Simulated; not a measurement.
# Simulated STM of 2 layers of MgO on Au(100)

Aim: Tersoff-Hamann images and vacuum spectra of 2 layers of MgO on Au(100).

Calculated with an electronic-structure code; plane-wave DFT, PBE-D3(BJ), built-in PAW, in the first sound run; inputs show where later runs differ.

## Step 1: Starting point

The cell holds 8 atoms: 4 Au, 2 O and 2 Mg. Its edges and angles: a = 2.977 Å, b = 2.977 Å, c = 27.825 Å, α = 90.0°, β = 90.0°, γ = 90.0°. Vacuum lies along c.

## Step 2: Relaxation

The structure is relaxed first, because levels and dipoles at a surface follow the positions of the outer atoms.

Input file input.yaml:

```yaml
crystal:
  lattice:
    - [2.97691955, 0.0, 0.0]
    - [0.0, 2.97691955, 0.0]
    - [0.0, 0.0, 27.825]
  atoms:
    - { symbol: Au, position: [0.5, 0.5, 0.3054806828] }
    - { symbol: Au, position: [0.0, 0.0, 0.3787960467] }
    - { symbol: Au, position: [0.5, 0.5, 0.4521114106] }
    - { symbol: Au, position: [0.0, 0.0, 0.5254267745] }
    - { symbol: O, position: [0.0, 0.0, 0.6188679245] }
    - { symbol: Mg, position: [0.5, 0.5, 0.6188679245] }
    - { symbol: O, position: [0.5, 0.5, 0.6945193172] }
    - { symbol: Mg, position: [0.0, 0.0, 0.6945193172] }
kpoints:
  mp_grid: { grid: [9, 9, 1] }
hamiltonian:
  xc: pbe
  dispersion: d3bj
scf:
  occupations: { method: fermi_dirac, width: 0.1 }
  convergence: { dr2_threshold: 1.0e-08 }
efield:
  axis: 3
  dipole_correction: true
  ramp_position: 0.97
  ramp_width: 0.06
relax:
  f_tol: 0.015
  max_steps: 90
  constraints: [{ sites: [0, 1] }]
output:
  write_potential: true
  write_density: true
  volumetric_format: npy
```

Launch:

```bash
$ dft run input.yaml --threads 4 --pin off --max-ram 6144MiB --backend cpu --events-out ev --progress --plain --runs-dir out
```

Numbers of over 12 decimals in the logs are rounded to 6 here.

What it wrote:

```text
Engine: dft, aarch64-unknown-linux-gnu
Pseudopotentials: kind: paw
Pseudopotential: Au, paw, valence charge 19, recommended cutoff 420 eV (normal), Au.paw
Pseudopotential: O, paw, valence charge 6, recommended cutoff 420 eV (normal), O.paw
Pseudopotential: Mg, paw, valence charge 10, recommended cutoff 420 eV (normal), Mg.paw
Functional definition: PBE
  parameter kappa = 0.804
  parameter beta = 0.066725
  exchange = pbe_x(kappa = kappa, mu = beta*pi^2/3)
  correlation = pbe_c(beta = beta)
Crystal: 8 atoms, lattice volume = 246.587 Å³
Basis set: ecut = 420 eV, 4681 PW (Γ), exchange–correlation on 40×40×384 points (8 copies of the dense FFT grid, shifted against one another)
Bands: 65, of which v1, the nominal top of the filled ones, is band 54 counted from 1 (53 counted from 0)
Symmetry: 8 space group operations
Space group: P4mm (ITA 99), of the structure as read, at distance tolerance 6.3e-5 Å
k-points: 15 of 81
Non-local potential: Au, projectors of the file, l = 0: 3, l = 1: 2, l = 2: 2, l = 3: 1
Non-local potential: O, projectors of the file, l = 0: 2, l = 1: 2, l = 2: 1
Non-local potential: Mg, projectors of the file, l = 0: 3, l = 1: 2, l = 2: 1
PAW form: soft (Blöchl's): semilocal exchange-correlation on the pseudo side does not see the compensation charge
PAW one-centre angular grid: Au, 590 points (default); XC on 64 Gauss nodes
PAW one-centre angular grid: O, 110 points (default); XC on 64 Gauss nodes
PAW one-centre angular grid: Mg, 110 points (default); XC on 64 Gauss nodes
Initial density: superposition of atomic densities (neutral atoms: chi_scale 0, normalization atom), corrected by the library's trained network
Initial wavefunctions: pseudopotential atomic-orbital guess
Functional: x = pbe(κ = 0.804, μ = 0.219515), c = pbe(β = 0.066725)
SCF iter   1: F=—  HF=-57586.731576 eV  |F-HF|=—  |Δ(HF+E_count)|=         —  Δρ=2.79e-3  dr2=2.78e-1  ethr=1.77e-3  p=0.099 e·Å  D=7.26e-2 V/Å  ΔV_dip=-2.02 eV  dr2_dipole=7.23e-2  V_vac-E_F(+/−)=2.69/4.71 eV  ⟨swp⟩=7.1  Hψ=3928  notcnv=0  defer=25
efield: sawtooth ramp at fractional position 0.9700 (set: `efield.ramp_position`, or a place that a band, a saddle search or an elastic batch's reference lends), width 0.0600; the density the first Hamiltonian is built on has a dipole p = 0.099 e·Å; the dipole correction subtracts the counter field D = 7.26e-2 V/Å, which shifts the + side's vacuum level by -2.02 eV against the − side's; the planar-averaged density in the ramp window peaks in size at 2.2e-5 e/Å³
preconditioner: auto → LDOS  [metal: Δε(μ)=0.024 eV  Ē_g=9.527 eV  σ=0.100 eV  W_gap=0.06  n_scr=56 (ndim 8)  ℏωp=18.3 eV  f_vac=0.503  D(μ)=1.52/eV (n_scr^D=8)  β→1.0]
SCF iter   2: F=—  HF=-57586.723177 eV  |F-HF|=—  |Δ(HF+E_count)|=   8.40e-3  Δρ=1.30e-3  dr2=6.84e-3  ethr=2.58e-4  p=0.121 e·Å  D=8.87e-2 V/Å  ΔV_dip=-2.47 eV  dr2_dipole=2.91e-4  V_vac-E_F(+/−)=2.60/5.06 eV  ⟨swp⟩=2.4  Hψ=1333  notcnv=0  defer=44
SCF iter   3: F=—  HF=-57586.724235 eV  |F-HF|=—  |Δ(HF+E_count)|=   1.06e-3  Δρ=1.14e-3  dr2=5.29e-3  ethr=6.34e-6  p=0.119 e·Å  D=8.73e-2 V/Å  ΔV_dip=-2.43 eV  dr2_dipole=4.96e-4  V_vac-E_F(+/−)=2.61/5.04 eV  ⟨swp⟩=3.1  Hψ=2033  notcnv=0  defer=44
SCF iter   4: F=—  HF=-57586.723050 eV  |F-HF|=—  |Δ(HF+E_count)|=   1.19e-3  Δρ=3.36e-4  dr2=3.89e-4  ethr=4.90e-6  p=0.121 e·Å  D=8.91e-2 V/Å  ΔV_dip=-2.48 eV  dr2_dipole=1.01e-5  V_vac-E_F(+/−)=2.60/5.07 eV  ⟨swp⟩=2.1  Hψ=1500  notcnv=0  defer=44
SCF iter   5: F=—  HF=-57586.722970 eV  |F-HF|=—  |Δ(HF+E_count)|=   7.96e-5  Δρ=8.43e-5  dr2=2.24e-5  ethr=3.60e-7  p=0.122 e·Å  D=8.93e-2 V/Å  ΔV_dip=-2.49 eV  dr2_dipole=1.76e-6  V_vac-E_F(+/−)=2.59/5.08 eV  ⟨swp⟩=2.6  Hψ=1482  notcnv=0  defer=44
SCF iter   6: F=—  HF=-57586.723021 eV  |F-HF|=—  |Δ(HF+E_count)|=   5.03e-5  Δρ=2.61e-5  dr2=2.58e-6  ethr=2.07e-8  p=0.122 e·Å  D=8.92e-2 V/Å  ΔV_dip=-2.48 eV  dr2_dipole=7.38e-7  V_vac-E_F(+/−)=2.59/5.08 eV  ⟨swp⟩=2.7  Hψ=1573  notcnv=0  defer=44
SCF iter   7: F=—  HF=-57586.723002 eV  |F-HF|=—  |Δ(HF+E_count)|=   1.92e-5  Δρ=6.69e-6  dr2=1.95e-7  ethr=2.39e-9  p=0.122 e·Å  D=8.93e-2 V/Å  ΔV_dip=-2.49 eV  dr2_dipole=5.53e-8  V_vac-E_F(+/−)=2.59/5.08 eV  ⟨swp⟩=2.1  Hψ=1397  notcnv=0  defer=44
SCF iter   8: F=—  HF=-57586.723002 eV  |F-HF|=—  |Δ(HF+E_count)|=   1.81e-7  Δρ=2.35e-6  dr2=1.56e-8  ethr=1.81e-10  p=0.122 e·Å  D=8.93e-2 V/Å  ΔV_dip=-2.49 eV  dr2_dipole=1.67e-9  V_vac-E_F(+/−)=2.59/5.08 eV  ⟨swp⟩=2.1  Hψ=1408  notcnv=0  defer=44
SCF iter   9: F=-57586.723002 eV  HF=-57586.723002 eV  |F-HF|=1.60e-8  |Δ(HF+E_count)|=   6.04e-8  Δρ=6.36e-7  dr2=9.69e-10  ethr=9.26e-12  p=0.122 e·Å  D=8.94e-2 V/Å  ΔV_dip=-2.49 eV  dr2_dipole=5.88e-11  V_vac-E_F(+/−)=2.59/5.08 eV  ⟨swp⟩=9.4  Hψ=6157  notcnv=0
SCF 1 converged in 9 iterations: F = -57586.723002 eV  dr2 = 9.69e-10
  greatest PAW one-centre occupation: 1.000 electrons in one spin orbital (limit 2), on the Au atom at site 2 (counted from 0), in its partial waves of l = 0
relax step   1: F+E_penalty+E_count = -57586.72300188 eV  Δ(F+E_penalty+E_count) = +0.000e0 eV  max|allowed force component| = 5.385e-1 eV/Å  Δτ_max = 0.0000 Å  (9 SCF iters, accepted)
Initial density: handed on by an earlier stage of this run
Initial wavefunctions: those handed on with the density
iter 1 solved again at ethr=2.67e-4 eV; its pass at ethr=3.10e-3 eV (dr2=2.89e-1 eV) is discarded
SCF iter   1: F=—  HF=-57586.806866 eV  |F-HF|=—  |Δ(HF+E_count)|=         —  Δρ=8.40e-3  dr2=2.90e-1  ethr=2.67e-4  p=0.122 e·Å  D=8.94e-2 V/Å  ΔV_dip=-2.49 eV  dr2_dipole=1.53e-2  V_vac-E_F(+/−)=2.57/5.06 eV  ⟨swp⟩=1.0  Hψ=3971  notcnv=0  defer=36
efield: sawtooth ramp at fractional position 0.9700 (set: `efield.ramp_position`, or a place that a band, a saddle search or an elastic batch's reference lends), width 0.0600; the density the first Hamiltonian is built on has a dipole p = 0.122 e·Å; the dipole correction subtracts the counter field D = 8.94e-2 V/Å, which shifts the + side's vacuum level by -2.49 eV against the − side's; the planar-averaged density in the ramp window peaks in size at 3.6e-6 e/Å³
preconditioner: auto → LDOS  [metal: Δε(μ)=0.097 eV  Ē_g=9.715 eV  σ=0.100 eV  W_gap=0.23  n_scr=56 (ndim 8)  ℏωp=18.3 eV  f_vac=0.508  D(μ)=1.32/eV (n_scr^D=8)  β→1.0]
SCF iter   2: F=—  HF=-57586.817171 eV  |F-HF|=—  |Δ(HF+E_count)|=   1.03e-2  Δρ=6.80e-3  dr2=2.30e-1  ethr=2.67e-4  p=0.125 e·Å  D=9.17e-2 V/Å  ΔV_dip=-2.55 eV  dr2_dipole=6.13e-8  V_vac-E_F(+/−)=2.52/5.07 eV  ⟨swp⟩=3.0  Hψ=1722  notcnv=0  defer=36
[...]
SCF iter   5: F=—  HF=-57586.771335 eV  |F-HF|=—  |Δ(HF+E_count)|=   2.27e-5  Δρ=6.12e-5  dr2=8.55e-6  ethr=9.44e-8  p=0.093 e·Å  D=6.80e-2 V/Å  ΔV_dip=-1.89 eV  dr2_dipole=4.74e-7  V_vac-E_F(+/−)=3.17/5.06 eV  ⟨swp⟩=2.8  Hψ=1504  notcnv=0  defer=37
SCF iter   6: F=—  HF=-57586.771339 eV  |F-HF|=—  |Δ(HF+E_count)|=   4.04e-6  Δρ=1.59e-5  dr2=3.78e-7  ethr=7.91e-9  p=0.093 e·Å  D=6.80e-2 V/Å  ΔV_dip=-1.89 eV  dr2_dipole=1.08e-9  V_vac-E_F(+/−)=3.17/5.06 eV  ⟨swp⟩=2.3  Hψ=1794  notcnv=0  defer=36
SCF iter   7: F=—  HF=-57586.771340 eV  |F-HF|=—  |Δ(HF+E_count)|=   1.09e-6  Δρ=3.78e-6  dr2=4.32e-8  ethr=3.50e-10  p=0.093 e·Å  D=6.81e-2 V/Å  ΔV_dip=-1.89 eV  dr2_dipole=6.04e-10  V_vac-E_F(+/−)=3.17/5.06 eV  ⟨swp⟩=2.8  Hψ=1528  notcnv=0  defer=36
SCF iter   8: F=-57586.771340 eV  HF=-57586.771340 eV  |F-HF|=3.41e-8  |Δ(HF+E_count)|=   3.14e-7  Δρ=1.26e-6  dr2=7.31e-9  ethr=9.26e-12  p=0.093 e·Å  D=6.81e-2 V/Å  ΔV_dip=-1.89 eV  dr2_dipole=1.40e-9  V_vac-E_F(+/−)=3.17/5.06 eV  ⟨swp⟩=9.9  Hψ=6654  notcnv=0
SCF 3 converged in 8 iterations: F = -57586.771340 eV  dr2 = 7.31e-9
relax step   3: F+E_penalty+E_count = -57586.77134027 eV  Δ(F+E_penalty+E_count) = -1.541e-2 eV  max|allowed force component| = 1.413e-1 eV/Å  Δτ_max = 0.0567 Å  (8 SCF iters, accepted)
[...]
relax step   4: F+E_penalty+E_count = -57586.77183157 eV  Δ(F+E_penalty+E_count) = -4.913e-4 eV  max|allowed force component| = 1.182e-1 eV/Å  Δτ_max = 0.0282 Å  (8 SCF iters, accepted)
SCF iter   1: F=—  HF=-57586.772978 eV  |F-HF|=—  |Δ(HF+E_count)|=         —  Δρ=4.61e-4  dr2=8.77e-4  ethr=8.47e-6  p=0.090 e·Å  D=6.64e-2 V/Å  ΔV_dip=-1.85 eV  dr2_dipole=4.53e-5  V_vac-E_F(+/−)=3.21/5.06 eV  ⟨swp⟩=3.0  Hψ=1961  notcnv=0  defer=36
efield: sawtooth ramp at fractional position 0.9700 (set: `efield.ramp_position`, or a place that a band, a saddle search or an elastic batch's reference lends), width 0.0600; the density the first Hamiltonian is built on has a dipole p = 0.090 e·Å; the dipole correction subtracts the counter field D = 6.64e-2 V/Å, which shifts the + side's vacuum level by -1.85 eV against the − side's; the planar-averaged density in the ramp window peaks in size at 1.7e-6 e/Å³
preconditioner: auto → LDOS  [metal: Δε(μ)=0.193 eV  Ē_g=9.778 eV  σ=0.100 eV  W_gap=0.41  n_scr=56 (ndim 8)  ℏωp=18.3 eV  f_vac=0.510  D(μ)=1.25/eV (n_scr^D=8)  β→1.0]
SCF iter   2: F=—  HF=-57586.772911 eV  |F-HF|=—  |Δ(HF+E_count)|=   6.71e-5  Δρ=2.72e-4  dr2=2.35e-4  ethr=8.12e-7  p=0.087 e·Å  D=6.38e-2 V/Å  ΔV_dip=-1.78 eV  dr2_dipole=6.43e-6  V_vac-E_F(+/−)=3.29/5.06 eV  ⟨swp⟩=2.1  Hψ=1670  notcnv=0  defer=36
SCF iter   3: F=—  HF=-57586.772854 eV  |F-HF|=—  |Δ(HF+E_count)|=   5.69e-5  Δρ=1.40e-4  dr2=5.97e-5  ethr=2.18e-7  p=0.089 e·Å  D=6.50e-2 V/Å  ΔV_dip=-1.81 eV  dr2_dipole=3.03e-7  V_vac-E_F(+/−)=3.26/5.06 eV  ⟨swp⟩=2.3  Hψ=1506  notcnv=0  defer=36
SCF iter   4: F=—  HF=-57586.772783 eV  |F-HF|=—  |Δ(HF+E_count)|=   7.02e-5  Δρ=3.28e-5  dr2=3.76e-6  ethr=5.53e-8  p=0.088 e·Å  D=6.46e-2 V/Å  ΔV_dip=-1.80 eV  dr2_dipole=4.72e-8  V_vac-E_F(+/−)=3.27/5.06 eV  ⟨swp⟩=2.8  Hψ=1507  notcnv=0  defer=36
SCF iter   5: F=—  HF=-57586.772750 eV  |F-HF|=—  |Δ(HF+E_count)|=   3.39e-5  Δρ=1.08e-5  dr2=3.05e-7  ethr=3.48e-9  p=0.088 e·Å  D=6.45e-2 V/Å  ΔV_dip=-1.79 eV  dr2_dipole=6.66e-8  V_vac-E_F(+/−)=3.27/5.06 eV  ⟨swp⟩=2.7  Hψ=1469  notcnv=0  defer=36
SCF iter   6: F=—  HF=-57586.772750 eV  |F-HF|=—  |Δ(HF+E_count)|=   1.44e-7  Δρ=3.09e-6  dr2=1.97e-8  ethr=2.82e-10  p=0.088 e·Å  D=6.45e-2 V/Å  ΔV_dip=-1.80 eV  dr2_dipole=5.73e-9  V_vac-E_F(+/−)=3.27/5.06 eV  ⟨swp⟩=2.0  Hψ=1385  notcnv=0  defer=36
SCF iter   7: F=-57586.772750 eV  HF=-57586.772750 eV  |F-HF|=3.50e-8  |Δ(HF+E_count)|=   1.30e-7  Δρ=9.59e-7  dr2=2.68e-9  ethr=9.26e-12  p=0.088 e·Å  D=6.45e-2 V/Å  ΔV_dip=-1.80 eV  dr2_dipole=2.68e-10  V_vac-E_F(+/−)=3.27/5.06 eV  ⟨swp⟩=9.9  Hψ=6344  notcnv=0
SCF 5 converged in 7 iterations: F = -57586.772750 eV  dr2 = 2.68e-9
relax step   5: F+E_penalty+E_count = -57586.77274990 eV  Δ(F+E_penalty+E_count) = -9.183e-4 eV  max|allowed force component| = 8.223e-3 eV/Å  Δτ_max = 0.0174 Å  (7 SCF iters, accepted)
NSCF: frozen V_eff on 15 k-points
the band table was solved once a step of the walk had ended and its energy, with any forces and stress, was formed, with the checks that follow a solve (5567 applications of the Hamiltonian). They found nothing against the state; the energy, forces and stress were not computed again (output.eigenvalues in the input reference)
WARN: The output density's exchange-correlation potential varies sharply where the density is thin. Do not read a vacuum level from v_tot or v_xc, or from such a field of the output density. On a cell that repeats whose density bears no net charge and no dipole along the vacuum's axis use v_es (v_loc + v_h of the components); under efield.dipole_correction with no amplitude use v_es + v_field, which holds any externa [...]
SCF converged after 7 iterations
Free energy (F): -57586.772750 eV
Harris-Foulkes:  -57586.772750 eV  (|F-HF|=3.50e-8)
Internal energy: -57586.732286 eV  (E = F + TS)
E sigma→0 (E₀):  -57586.752518 eV
Entropy (-TS):   -0.040463 eV (-5.058 meV/atom)
Fermi energy:    4.826180 eV
Dipole field:    D = 0.064553 V/Å  (p = 0.087968 e·Å, saw-weighted, corrected)
Work function:   Φ+ = 3.2678 eV   Φ− = 5.0640 eV
Levels:          The Fermi level and band energies are counted from a zero that moves with the ramp; work functions are not
--- Per-component energies (eV) ---
  E_band       = -2752.201261
  E_kinetic    = 2923.468818
  E_local      = -180382.133328  (includes V_loc(G=0)·N_el)
  E_nonlocal   = 583.726275
  E_hartree    = 88529.017598
  E_xc         = -1118.097937
  E_vxc        = -1364.469351  (∫ρ·V_xc dr)
  E_paw        = -39728.130199  (= ΣΔE_a)
  E_vpaw       = -1574.059503  (= ΣTr[D̂ρ^β])
  E_aug_tail   = 0.010643  (compensation charges beyond the density's cutoff)
  E_efield     = 0.002839  (sawtooth field / dipole correction)
  E_vefield    = 3.224312  (∫n·V_field dr)
  E_ewald      = 71608.330583
  E_disp       = -2.927578  (pairwise vdW)
  E_smearing   = -0.040463  (= −TS)
  E_closure    = 0.000000  (closes the sum)
  Σ components = -57586.772750   (vs F -57586.772750, Δ=0.00e0)
--- Forces (eV/Å), atoms counted from 1 ---
  atom   1  Au     0.00000000     0.00000000     0.33962203
  atom   2  Au    -0.00000000     0.00000000    -0.33883597
  atom   3  Au     0.00000000     0.00000000    -0.00337081
  atom   4  Au    -0.00000000     0.00000000     0.00184429
  atom   5  O     -0.00000000     0.00000000     0.00216985
  atom   6  Mg    -0.00000000     0.00000000     0.00186979
  atom   7  O      0.00000000     0.00000000    -0.00822342
  atom   8  Mg    -0.00000000     0.00000000     0.00497554
  max |Σ_I F_I| component: 5.13e-5 eV/Å
--- Band table (eV; the first three rows and the last of 15) ---
  k-point 0: bands = [... 50 lower, 2.7957, 2.8079, 2.9934, 3.0935, 3.0935, 4.8927, 6.3129, 7.0419, ... 7 higher]
  k-point 1: bands = [... 50 lower, 2.6036, 2.8048, 2.9065, 3.1371, 3.4161, 5.3130, 6.8247, 7.3535, ... 7 higher]
  k-point 2: bands = [... 50 lower, 2.6223, 2.7554, 2.9497, 3.1006, 3.9685, 6.2075, 7.5796, 8.4744, ... 7 higher]
  k-point 14: bands = [... 50 lower, 3.0926, 3.4620, 5.7594, 7.1314, 7.6498, 8.8775, 9.3805, 9.5714, ... 7 higher]
--- Relaxed structure (5 steps of the walk, 5 accepted, 0 SCFs on fresh bases) ---
  F+E_penalty+E_count = -57586.77274990 eV   max|allowed force component| = 8.223e-3 eV/Å
  atoms:
    - { symbol: Au, position: [0.5, 0.5, 0.305481] }
    - { symbol: Au, position: [0.0, 0.0, 0.3787960467] }
    - { symbol: Au, position: [0.5, 0.5, 0.449638] }
    - { symbol: Au, position: [0, 0.0, 0.519833] }
    - { symbol: O, position: [0, 0.0, 0.612270] }
    - { symbol: Mg, position: [0.5, 0.5, 0.610615] }
    - { symbol: O, position: [0.5, 0.5, 0.688875] }
    - { symbol: Mg, position: [0, 0.0, 0.687385] }
```

Wall time 25 s (4 threads of Arm Neoverse V2, shared host); peak memory 0.78 GiB.

Step by step:

```
step  energy less that of the first step (eV)  largest force component (eV/Å)
   1                                   0.0000                          0.5385
   2                                  -0.0329                          0.3322
   3                                  -0.0483                          0.1413
   4                                  -0.0488                          0.1182
   5                                  -0.0497                          0.0082
```

The run keeps the 8 symmetry operations that it works with, so distortions that break them were not tested.

The atoms that moved most (Å):

```
atom     dx     dy      dz  length
 Mg6  0.000  0.000  -0.230   0.230
 Mg8  0.000  0.000  -0.199   0.199
  O5  0.000  0.000  -0.184   0.184
  O7  0.000  0.000  -0.157   0.157
 Au4  0.000  0.000  -0.156   0.156
 Au3  0.000  0.000  -0.069   0.069
```

Numbers from this step:

```
energy at zero smearing        : -57586.7525 eV
work function, upper face      : 3.268 eV
work function, lower face      : 5.064 eV
dipole along the normal        : 0.08797 e·Å
step between the vacuum levels : -1.796 eV
```

The relaxation took 5 steps and lowered the energy by 0.050 eV; the largest force on the free atoms ends at 0.0082 eV/Å.

The work function of the upper face is 3.27 eV.

(Continued in part 2 of 3.)

[Logs are printed without paths, hosts, clocks, repeated set-up lines and the standing remarks that a program may print on its own settings, such as how far it seeks lower states.]

[Hosts, paths, dates, database ids (printed as entryN), source tags and the programs' standing remarks are cut or masked in the printed files.]
